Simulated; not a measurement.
# CeO2/CaF2: band offsets and transmission through a thin layer, part 2 of 5

Aim: the band alignment of CeO2/CaF2 and what a thin layer of the second crystal passes. The lead is CeO2 fluorite(111) and the layer set into it CaF2 fluorite(111), on a common net of side 3.861 Å (+0.0 % and -0.9 % against typed lattice constants near PBE's). Layer spacings come from each crystal relaxed along the normal on that net, and the joins take bond lengths estimated from both crystals. The first steps treat the bulk crystals alone.

PBE DFT, plane waves, PAW files (the session's first sound run).

So far. Step 3 (Band edges, strain 0.0001, crystal CeO2 fluorite(111)): The searched edges give 1.89 eV, against 1.90 eV on the mesh.

## (4) Relaxing along the normal, strain -0.009, crystal CaF2 fluorite(111)

System of this step: CaF2. Symmetry: R-3m, No. 166, trigonal system. Conventional cell: a = 3.861 Å, b = 3.861 Å, c = 9.604 Å, α = 90.00°, β = 90.00°, γ = 120.00°. Nearest to F lie 4 Ca at 2.37 to 2.40 Å. Nearest to Ca lie 8 F at 2.37 to 2.40 Å. Farther neighbours and most contacts between anions are not listed.

The crystal is held to the common net and relaxed along the normal.

Contents of input.yaml:

```yaml
crystal:
  lattice:
    - [3.861, 0.0, 0.0]
    - [-1.9305, 3.343724084, 0.0]
    - [0.0, 0.0, 9.6038839867]
  atoms:
    - { symbol: F, position: [0.0, 0.0, 0.0] }
    - { symbol: Ca, position: [0.3333333333, 0.6666666667, 0.0833333333] }
    - { symbol: F, position: [0.6666666667, 0.3333333333, 0.1666666667] }
    - { symbol: F, position: [0.3333333333, 0.6666666667, 0.3333333333] }
    - { symbol: Ca, position: [0.6666666667, 0.3333333333, 0.4166666667] }
    - { symbol: F, position: [0.0, 0.0, 0.5] }
    - { symbol: F, position: [0.6666666667, 0.3333333333, 0.6666666667] }
    - { symbol: Ca, position: [0.0, 0.0, 0.75] }
    - { symbol: F, position: [0.3333333333, 0.6666666667, 0.8333333333] }
kpoints:
  mp_grid: { grid: [8, 8, 4] }
scf:
  occupations: { method: fixed }
  max_iter: 120
hamiltonian:
  xc: pbe
output: {}
relax:
  f_tol: 0.01
  max_steps: 40
  cell: { fix: [a, b, angles] }
```

Started as:

```console
> dft run input.yaml --threads 4 --pin off --max-ram 10240MiB --backend cpu --events-out ev --progress --plain --runs-dir out
```

Numbers of over 12 decimals in the logs are rounded to 6 here.

Log:

```text
[...]
Crystal: 9 atoms, lattice volume = 123.987 Å³
Basis set: ecut = 420 eV, 2481 PW (Γ), exchange–correlation on 54×54×144 points (8 copies of the dense FFT grid, shifted against one another)
Bands: 45, of which v1, the nominal top of the filled ones, is band 36 counted from 1 (35 counted from 0)
Symmetry: 36 space group operations
[...]
k-points: 35 of 256
[...]
SCF iter   1: F=—  HF=-10319.422124 eV  |F-HF|=—  |Δ(HF+E_count)|=         —  Δρ=4.65e-4  dr2=4.01e-5  ethr=1.77e-3  ⟨swp⟩=5.3  Hψ=5624  notcnv=0  defer=227
[...]
SCF iter   6: F=-10319.423573 eV  HF=-10319.423573 eV  |F-HF|=2.50e-9  |Δ(HF+E_count)|=   2.04e-8  Δρ=2.57e-6  dr2=5.68e-9  ethr=1.39e-10  ⟨swp⟩=4.0  Hψ=4702  notcnv=0
SCF 1 converged in 6 iterations: F = -10319.423573 eV  dr2 = 5.68e-9
[...]
relax step   1: F+E_penalty+E_count = -10319.42357318 eV  Δ(F+E_penalty+E_count) = +0.000e0 eV  max|allowed force component| = 3.589e-2 eV/Å  Δτ_max = 0.0000 Å  P = +1.011 GPa  Ω = 123.987 Å³  fix = [a, b, alpha, beta, gamma]  reactions: a +1.356, b +1.356 GPa  (6 SCF iters, dr2 threshold 1.00e-7 eV, accepted)
Crystal: 9 atoms, lattice volume = 124.426 Å³
Basis set: ecut = 420 eV, 2493 PW (Γ), exchange–correlation on 54×54×144 points (8 copies of the dense FFT grid, shifted against one another)
[...]
SCF iter   5: F=-10319.423006 eV  HF=-10319.423006 eV  |F-HF|=2.44e-7  |Δ(HF+E_count)|=   1.25e-6  Δρ=9.20e-6  dr2=1.57e-7  ethr=3.59e-10  ⟨swp⟩=2.6  Hψ=5422  notcnv=0
SCF 2 converged in 5 iterations: F = -10319.423006 eV  dr2 = 1.57e-7
relax step   2: F+E_penalty+E_count = -10319.42300637 eV  Δ(F+E_penalty+E_count) = +5.668e-4 eV  max|allowed force component| = 1.258e-2 eV/Å  Δτ_max = 0.0082 Å  P = +0.685 GPa  Ω = 124.426 Å³  energy of the carried Pulay correction = -1.539e-3 eV  fix = [a, b, alpha, beta, gamma]  reactions: a +1.044, b +1.044 GPa  (5 SCF iters, dr2 threshold 2.58e-7 eV, accepted)
Crystal: 9 atoms, lattice volume = 124.348 Å³
[...]
SCF iter   5: F=-10319.423359 eV  HF=-10319.423359 eV  |F-HF|=1.90e-9  |Δ(HF+E_count)|=   2.74e-9  Δρ=2.05e-6  dr2=3.84e-9  ethr=1.37e-11  ⟨swp⟩=2.0  Hψ=5389  notcnv=0
SCF 3 converged in 5 iterations: F = -10319.423359 eV  dr2 = 3.84e-9
relax step   3: F+E_penalty+E_count = -10319.42335884 eV  Δ(F+E_penalty+E_count) = -3.525e-4 eV  max|allowed force component| = 1.197e-3 eV/Å  Δτ_max = 0.0019 Å  P = +0.744 GPa  Ω = 124.348 Å³  energy of the carried Pulay correction = -1.265e-3 eV  fix = [a, b, alpha, beta, gamma]  reactions: a +1.103, b +1.103 GPa  (5 SCF iters, dr2 threshold 9.89e-9 eV, accepted)
[...]
relax step   4: F+E_penalty+E_count = -10319.42474503 eV  Δ(F+E_penalty+E_count) = -1.386e-3 eV  max|allowed force component| = 1.197e-3 eV/Å  Δτ_max = 0.0000 Å  P = +0.767 GPa  Ω = 124.348 Å³  fix = [a, b, alpha, beta, gamma]  reactions: a +1.117, b +1.117 GPa  stress off target by 6.73e-2 GPa on what of the cell is left free  SCF on the basis re-selected at this cell (its energy is not comparable with the rows above)  (6 SCF iters)
[...]
relax step   5: F+E_penalty+E_count = -10319.42456227 eV  Δ(F+E_penalty+E_count) = +1.828e-4 eV  max|allowed force component| = 4.044e-4 eV/Å  Δτ_max = 0.0000 Å  P = +0.730 GPa  Ω = 124.404 Å³  energy of the carried Pulay correction = -1.963e-4 eV  fix = [a, b, alpha, beta, gamma]  reactions: a +1.090, b +1.090 GPa  (5 SCF iters, dr2 threshold 1.13e-8 eV, accepted)
[...]
SCF iter   6: F=-10319.424691 eV  HF=-10319.424691 eV  |F-HF|=4.37e-11  |Δ(HF+E_count)|=  2.33e-10  Δρ=2.14e-7  dr2=2.28e-11  ethr=1.00e-12  ⟨swp⟩=4.0  Hψ=4738  notcnv=0
SCF 6 converged in 6 iterations: F = -10319.424691 eV  dr2 = 2.28e-11
relax step   6: F+E_penalty+E_count = -10319.42469129 eV  Δ(F+E_penalty+E_count) = -1.290e-4 eV  max|allowed force component| = 4.057e-4 eV/Å  Δτ_max = 0.0000 Å  P = +0.732 GPa  Ω = 124.404 Å³  fix = [a, b, alpha, beta, gamma]  reactions: a +1.090, b +1.090 GPa  stress off target by 1.43e-2 GPa on what of the cell is left free  SCF on the basis re-selected at this cell (its energy is not comparable with the rows above)  (6 SCF iters)
[...]
SCF converged after 6 iterations
Free energy (F): -10319.424691 eV
[...]
Internal energy: -10319.424691 eV  (E = F + TS)
E sigma→0 (E₀):  -10319.424691 eV
Fermi energy:    3.156274 eV
[...]
--- Forces (eV/Å), atoms counted from 1 ---
  atom   1  F     -0.00000000     0.00000000     0.00040567
  atom   2  Ca    -0.00000000     0.00000000    -0.00000000
  atom   3  F      0.00000000    -0.00000000    -0.00040567
  atom   4  F     -0.00000000     0.00000000     0.00040567
  atom   5  Ca    -0.00000000    -0.00000000    -0.00000000
  atom   6  F      0.00000000    -0.00000000    -0.00040567
  atom   7  F     -0.00000000     0.00000000     0.00040567
  atom   8  Ca     0.00000000     0.00000000    -0.00000000
  atom   9  F      0.00000000    -0.00000000    -0.00040567
  max |Σ_I F_I| component: 1.70e-17 eV/Å
--- Stress (GPa, compression-positive) ---
        1.090173       0.000000       0.000000
       -0.000000       1.090173      -0.000000
        0.000000      -0.000000       0.014318
  P = ⅓ Tr σ = 0.7316 GPa (7.316 kbar)
--- Relaxed structure (4 steps of the walk, 4 accepted, 2 SCFs on fresh bases) ---
[...]
cell:  # Å, volume = 124.4038 Å³
    - [3.861000, 0, 0]
    - [-1.930500, 3.343724, 0]
    - [0, 0, 9.636151]
  atoms:
    - { symbol: F, position: [0, 0, -0.000657691] }
    - { symbol: Ca, position: [0.333333, 0.666667, 0.083333] }
    - { symbol: F, position: [0.666667, 0.333333, 0.167324] }
    - { symbol: F, position: [0.333333, 0.666667, 0.332676] }
    - { symbol: Ca, position: [0.666667, 0.333333, 0.416667] }
    - { symbol: F, position: [0, 0, 0.500658] }
    - { symbol: F, position: [0.666667, 0.333333, 0.666009] }
    - { symbol: Ca, position: [0, 0, 0.750000] }
    - { symbol: F, position: [0.333333, 0.666667, 0.833991] }
```

Run time: 12 s. Hardware: 4 threads of Arm Neoverse V2, shared host; peak memory 0.51 GiB; 47 s of CPU time.

The steps of the relaxation:

| step | energy less that of the first step (eV) | largest force component (eV/Å) | pressure (GPa) | volume (Å³) |
| --- | --- | --- | --- | --- |
| 1 | 0.0000 | 0.0359 | 1.01 | 123.99 |
| 2 | 0.0006 | 0.0126 | 0.68 | 124.43 |
| 3 | 0.0002 | 0.0012 | 0.74 | 124.35 |
| 4* | -0.0012 | 0.0012 | 0.77 | 124.35 |
| 5 | -0.0010 | 0.0004 | 0.73 | 124.40 |
| 6* | -0.0011 | 0.0004 | 0.73 | 124.40 |

Relaxation steps marked * repeat the geometry before them on a plane-wave basis chosen anew for their cell, so energy and pressure can jump there.

The run keeps the 36 symmetry operations that it works with, so distortions that break them were not tested.

| conventional cell, symmetrised | before | after | change |
| --- | --- | --- | --- |
| a (Å) | 3.861 | 3.861 | -0.0 % |
| b (Å) | 3.861 | 3.861 | -0.0 % |
| c (Å) | 9.604 | 9.636 | +0.3 % |
| volume (Å³/atom) | 13.78 | 13.82 | +0.3 % |

Numbers from this step:

```yaml
free_energy: -10319.4247 eV
fermi_energy: 3.156 eV
pressure: 0.7316 GPa
```

The cell grew by 0.3 % in volume. From the first step to the last the energy fell by 0.001 eV, across changes of basis, and the largest move was 0.006 Å (F6 and 5 other atoms alike).

## (5) The bulk crystal and its band edges, strain -0.009, crystal CaF2 fluorite(111)

The band edges of the next crystal.

Contents of input.yaml:

```yaml
crystal:
  lattice:
    - [3.861, 0.0, 0.0]
    - [-1.9305, 3.343724084, 0.0]
    - [0.0, 0.0, 9.636150642]
  atoms:
    - { symbol: F, position: [0.0, 0.0, -0.0006576906] }
    - { symbol: Ca, position: [0.3333333333, 0.6666666667, 0.0833333333] }
    - { symbol: F, position: [0.6666666667, 0.3333333333, 0.1673243573] }
    - { symbol: F, position: [0.3333333333, 0.6666666667, 0.3326756427] }
    - { symbol: Ca, position: [0.6666666667, 0.3333333333, 0.4166666667] }
    - { symbol: F, position: [0.0, 0.0, 0.5006576906] }
    - { symbol: F, position: [0.6666666667, 0.3333333333, 0.6660089761] }
    - { symbol: Ca, position: [0.0, 0.0, 0.75] }
    - { symbol: F, position: [0.3333333333, 0.6666666667, 0.8339910239] }
kpoints:
  mp_grid: { grid: [8, 8, 4] }
  band_path: { path: [VBM, CBM], npoints: 24 }
scf:
  occupations: { method: fixed }
  max_iter: 120
hamiltonian:
  xc: pbe
output:
  eigenvalues: true
checkpoint:
  write: CaF2.run
  compress: false
  write_wavefunctions: false
```

Log:

```text
[...]
Crystal: 9 atoms, lattice volume = 124.404 Å³
Basis set: ecut = 420 eV, 2493 PW (Γ)
Bands: 45, of which v1, the nominal top of the filled ones, is band 36 counted from 1 (35 counted from 0)
Symmetry: 36 space group operations
[...]
k-points: 35 of 256
[...]
SCF iter   1: F=—  HF=-10319.423515 eV  |F-HF|=—  |Δ(HF+E_count)|=         —  Δρ=4.58e-4  dr2=3.76e-5  ethr=1.77e-3  ⟨swp⟩=5.3  Hψ=5628  notcnv=0  defer=227
[...]
SCF iter   6: F=-10319.425724 eV  HF=-10319.425724 eV  |F-HF|=6.26e-9  |Δ(HF+E_count)|=   6.06e-9  Δρ=3.17e-6  dr2=8.78e-9  ethr=1.39e-10  ⟨swp⟩=13.1  Hψ=7649  notcnv=0
SCF 1 converged in 6 iterations: F = -10319.425724 eV  dr2 = 8.78e-9
[...]
SCF converged after 6 iterations
Free energy (F): -10319.425724 eV
[...]
Internal energy: -10319.425724 eV  (E = F + TS)
E sigma→0 (E₀):  -10319.425724 eV
Fermi energy:    3.156321 eV
[...]
--- Band table (eV; the first three rows and the last of 35) ---
  k-point 0: bands = [... 32 lower, 2.5123, 2.8974, 2.8974, 2.9184, 10.3523, 12.2254, 12.2254, 12.2571, ... 5 higher]
  k-point 1: bands = [... 32 lower, 2.6544, 2.8381, 2.8665, 2.8665, 10.5319, 11.6412, 12.2712, 12.2712, ... 5 higher]
  k-point 2: bands = [... 32 lower, 2.7802, 2.7802, 2.7802, 2.7802, 11.0118, 11.0118, 12.3091, 12.3091, ... 5 higher]
  k-point 34: bands = [... 32 lower, 2.8504, 2.8504, 2.9433, 2.9433, 11.6027, 11.6027, 11.8455, 12.5986, ... 5 higher]
```

Elapsed: 9.2 s, on 4 threads; peak memory 0.47 GiB.

This step gave:

```
free energy         : -10319.4257 eV
gap on the k-mesh   : 7.196 eV
gap on path         : 7.196 eV, by band count; negative where bands overlap
edge places on path : 0, 0.9395 1/A along the path
```

The electronic bands at the labelled points (eV, zero at the Fermi level (highest filled level under fixed occupations); v1 is the highest filled band, c1 the lowest empty one):

| point | v4 | v3 | v2 | v1 | c1 |
| --- | --- | --- | --- | --- | --- |
| VBM | -0.55 | -0.37 | -0.33 | 0.00 | 8.08 |
| halfway | -0.41 | -0.36 | -0.36 | -0.20 | 8.39 |
| CBM | -0.64 | -0.26 | -0.26 | -0.24 | 7.20 |

The searched edges give 7.20 eV, as on the mesh.

[end of part 2 of 5]

[Logs are printed without paths, hosts, clocks, repeated set-up lines and the standing remarks that a program may print on its own settings, such as how far it seeks lower states.]

[Hosts, paths, dates, database ids (printed as entryN), source tags and the programs' standing remarks are cut or masked in the printed files.]
